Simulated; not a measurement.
Entries from a set of simulations; values are calculated unless marked as measured.

## Tc(0001) + 1 layer Al(111) / 5.0 Å vacuum / Tc(0001): current against voltage

The cell holds 25 atoms: 24 Tc and 1 Al. Its edges and angles: a = 2.740 Å, b = 2.740 Å, c = 69.753 Å, α = 90.0°, β = 90.0°, γ = 120.0°. It derives from Tc and Al. Regions: left lead, 13 atoms (12 Tc and 1 Al); right lead, 12 atoms (12 Tc). Vacuum lies along c.

```
method                    : plane-wave DFT, PBE, PAW files; density and current solved under bias between two reservoirs (Landauer), atoms on ideal sites; PAW set dft+soft_1 (and 1 further level or step)
program                   : unnamed code
settings of one run       : cutoff 500 eV, 8×8×1 k-mesh, Fermi-Dirac occupations, smearing width 0.1 eV, lead face Tc(0001), overlayer Al(111), overlayer layers 1, gap 5 A, plane to plane, PAW set dft+soft 1
cost                      : 1 run, 33 min in all on 4 threads of Arm Neoverse V1, shared host (the runs of this entry)
notes                     : The program’s warnings: xc potential rough in thin density. The program’s estimate of what unresolved edges and levels may hide is 1.1 times the current at worst; it passes a fifth at 0.5 V, so those currents, and ratios taken from them, are uncertain by as much.
conductance at 0 V        : 3.5e13 S/m²
current density at -1 V   : -5.99e13 A/m²
current density at -0.5 V : -2.13e13 A/m²
current density at 0.5 V  : 1.99e13 A/m²
current density at 1 V    : 5.63e13 A/m²
voltage drop at 1 V       : 0.939 V
```

The junction passes 5.6e13 A/m² at 1 V and has a conductance of 3.5e13 S/m² at 0 V. With 0.029 G0 per surface cell the junction is in the tunnelling regime.

[Logs are printed without paths, hosts, clocks, repeated set-up lines and the standing remarks that a program may print on its own settings, such as how far it seeks lower states.]

[Hosts, paths, dates, database ids (printed as entryN), source tags and the programs' standing remarks are cut or masked in the printed files.]
